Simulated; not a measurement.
# Calculated records

```
! title: Lattice dynamics of Ba2Sn (model cell, started as cuprite)
! method: DFT PBEsol, scalar-relativistic, plane waves, PAW
! program: unnamed code
! settings of one run: cutoff 420 eV, 4×4×4 k-mesh, 1×1×1 q-mesh, Methfessel-Paxton occupations, smearing width 0.15 eV
! cost: 4 runs, 2.1 min in all on 8 threads of Arm Neoverse N1, shared host (the runs of this entry)
! notes: The structure was built from a prototype and need not be the compound’s stable phase. The program’s warnings: vibrations at or below zero. The q mesh is too sparse to interpolate, so only the solved wavevectors are given. With no gap, or one that is small against the smearing, the frequencies hang on the k mesh and the smearing, most of all near Kohn anomalies. Spin-orbit coupling is left out, which can matter for the heavy elements here. The starting cell was built on a prototype and not taken from a measurement, so the phase need not exist. These are harmonic frequencies at zero temperature: [rest of the remark cut]
! space group after relaxation (within 0.01 Å): Pn-3m
! volume per atom: 69.7 Å³
! electronic character: no gap on this mesh
! highest optical mode at the zone centre (no LO-TO term): 138 cm⁻¹
! lowest optical zone-centre mode: -56.7 cm⁻¹
! lowest mode on the q mesh (acoustic modes at Γ apart): -56.7 cm⁻¹
! imaginary modes on the 1×1×1 q mesh: yes
CELL_PARAMETERS angstrom
7.47940 0.00000 0.00000
0.00000 7.47940 0.00000
0.00000 0.00000 7.47940
ATOMIC_POSITIONS crystal
Sn 0.00000 0.00000 0.00000
Sn 0.50000 0.50000 0.50000
Ba 0.25000 0.25000 0.25000
Ba 0.75000 0.75000 0.25000
Ba 0.75000 0.25000 0.75000
Ba 0.25000 0.75000 0.75000
```

[Logs are printed without paths, hosts, clocks, repeated set-up lines and the standing remarks that a program may print on its own settings, such as how far it seeks lower states.]

[Hosts, paths, dates, database ids (printed as entryN), source tags and the programs' standing remarks are cut or masked in the printed files.]
